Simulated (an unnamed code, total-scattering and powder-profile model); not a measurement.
# The PDF of SrCuS₂

Space group Cmcm (no. 63), a = 4.1069 Å, b = 19.1413 Å, c = 4.5458 Å.

```csv
site,atom,x,y,z
4c,Sr,0,0.6652,3/4
4c,Cu,0,0.9354,3/4
4c,S,0,0.8192,3/4
4c,S,1/2,0.5506,3/4
```

A made-up structure: cell and coordinates come from a PBEsol relaxation of a made-up starting structure.

G(r) = 4πr[ρ(r) − ρ₀] is calculated in real space: each pair gives a Gaussian of variance (Ui + Uj)(1 − δ₂/r² + Qbroad²r²) and weight bi bj/⟨b⟩², damped by exp(−(Qdamp r)²/2) and cut at Qmax. Settings: X-ray weights (bi = Z), Uiso Sr 0.008, Cu 0.0083, S 0.0132 Å², Qmax 25 Å⁻¹, Qdamp 0.04 Å⁻¹, Qbroad 0.02 Å⁻¹, δ₂ 2.5 Å², r up to 20.0 Å.

Predict G(r) up to 20 Å.

| maximum (Å) | G (Å⁻²) | heaviest pairs near it |
| --- | --- | --- |
| 2.25 | 1.1 | Cu–S 2.206 to 2.289 Å, 4 per Cu on average |
| 3.04 | 1.9 | Sr–S 2.948 to 3.078 Å, 7 per Sr on average |
| 3.61 | 1.5 | Sr–Cu 3.617 Å, 4 per Sr on average |
| 4.10 | -0.2 | Sr–Sr 4.107 Å, 2 per Sr on average; Cu–Cu 4.107 Å, 2 per Cu on average; S–S 4.049 to 4.107 Å, 4 per S on average |

Weights bi bj/⟨b⟩² an atom pair: Sr–Sr 2.36, Sr–Cu 1.80, Sr–S 0.99, Cu–Cu 1.37, Cu–S 0.76, S–S 0.42.

Further pairs under 3.3 Å, not among the heaviest above: S–S 2.986 Å, 1 per S.

Maxima of clear prominence from the shortest distance on, r in Å (G in Å⁻²): 2.25 (1.1), 3.04 (1.9), 3.61 (1.5), 4.10 (-0.2), 4.54 (1.7), 5.18 (1.3), 6.11 (-0.7), 6.67 (3.1), 7.31 (0.3), 7.93 (1.2), 8.89 (0.0), 9.69 (1.9), 10.21 (0.6), 10.71 (1.0), 12.35 (2.8), 13.30 (1.9), 14.59 (1.8), 15.32 (0.4), 16.06 (1.2), 16.74 (2.7), 17.21 (0.0), 17.68 (0.0), 18.55 (2.1), 19.55 (1.4).

r in Å, G in Å⁻²: 0.90 -0.5, 1.05 -0.6, 1.20 -0.7, 1.35 -0.8, 1.50 -0.8, 1.65 -0.9, 1.80 -1.0, 1.95 -1.0, 2.10 -0.2, 2.25 1.1, 2.40 -0.4, 2.55 -1.3, 2.70 -1.4, 2.85 -0.2, 3.00 1.8, 3.15 1.0, 3.30 -0.3, 3.45 0.1, 3.60 1.5, 3.75 -0.2, 3.90 -1.4, 4.05 -0.4, 4.20 -0.6, 4.35 -0.4, 4.50 1.6, 4.65 1.2, 4.80 0.3, 4.95 0.3, 5.10 1.1, 5.25 1.2, 5.40 0.2, 5.55 -1.2, 5.70 -1.8, 5.85 -1.8, 6.00 -1.2, 6.15 -0.8, 6.30 -1.6, 6.45 0.0, 6.60 2.7, 6.75 2.7, 6.90 1.0, 7.05 -0.6, 7.20 -0.2, 7.35 0.2, 7.50 -0.7, 7.65 -0.6, 7.80 0.6, 7.95 1.2, 8.10 0.5, 8.25 0.0, 8.40 -0.9, 8.55 -1.7, 8.70 -1.1, 8.85 -0.1, 9.00 -0.5, 9.15 -1.2, 9.30 -0.2, 9.45 0.7, 9.60 1.5, 9.75 1.7, 9.90 0.2, 10.05 0.1, 10.20 0.6, 10.35 0.2, 10.50 -0.1, 10.65 0.8, 10.80 0.6, 10.95 -0.8, 11.10 -1.5, 11.25 -1.2, 11.40 -0.5, 11.55 -0.6, 11.70 -0.6, 11.85 -0.7, 12.00 -0.6, 12.15 0.7, 12.30 2.6, 12.45 2.1, 12.60 0.3, 12.75 -1.1, 12.90 -1.4, 13.05 0.0, 13.20 1.5, 13.35 1.7, 13.50 -0.4, 13.65 -1.9, 13.80 -2.2, 13.95 -0.7, 14.10 0.2, 14.25 0.3, 14.40 0.8, 14.55 1.7, 14.70 1.1, 14.85 -0.9, 15.00 -1.2, 15.15 -0.1, 15.30 0.4, 15.45 0.3, 15.60 -0.1, 15.75 -0.9, 15.90 -0.1, 16.05 1.2, 16.20 0.1, 16.35 -1.9, 16.50 -1.3, 16.65 1.8, 16.80 2.3, 16.95 0.0, 17.10 -0.2, 17.25 0.0

Cost of the run (unnamed code, cell relaxation, PBEsol, spin-polarised, SrCuS2, 8 atoms, k-mesh 7×7×6, cutoff 420 eV): 94 s of wall time on 4 threads of Arm Neoverse V2, shared host.

[Logs are printed without paths, hosts, clocks, repeated set-up lines and the standing remarks that a program may print on its own settings, such as how far it seeks lower states.]

[A formula made up here can match a known compound.]
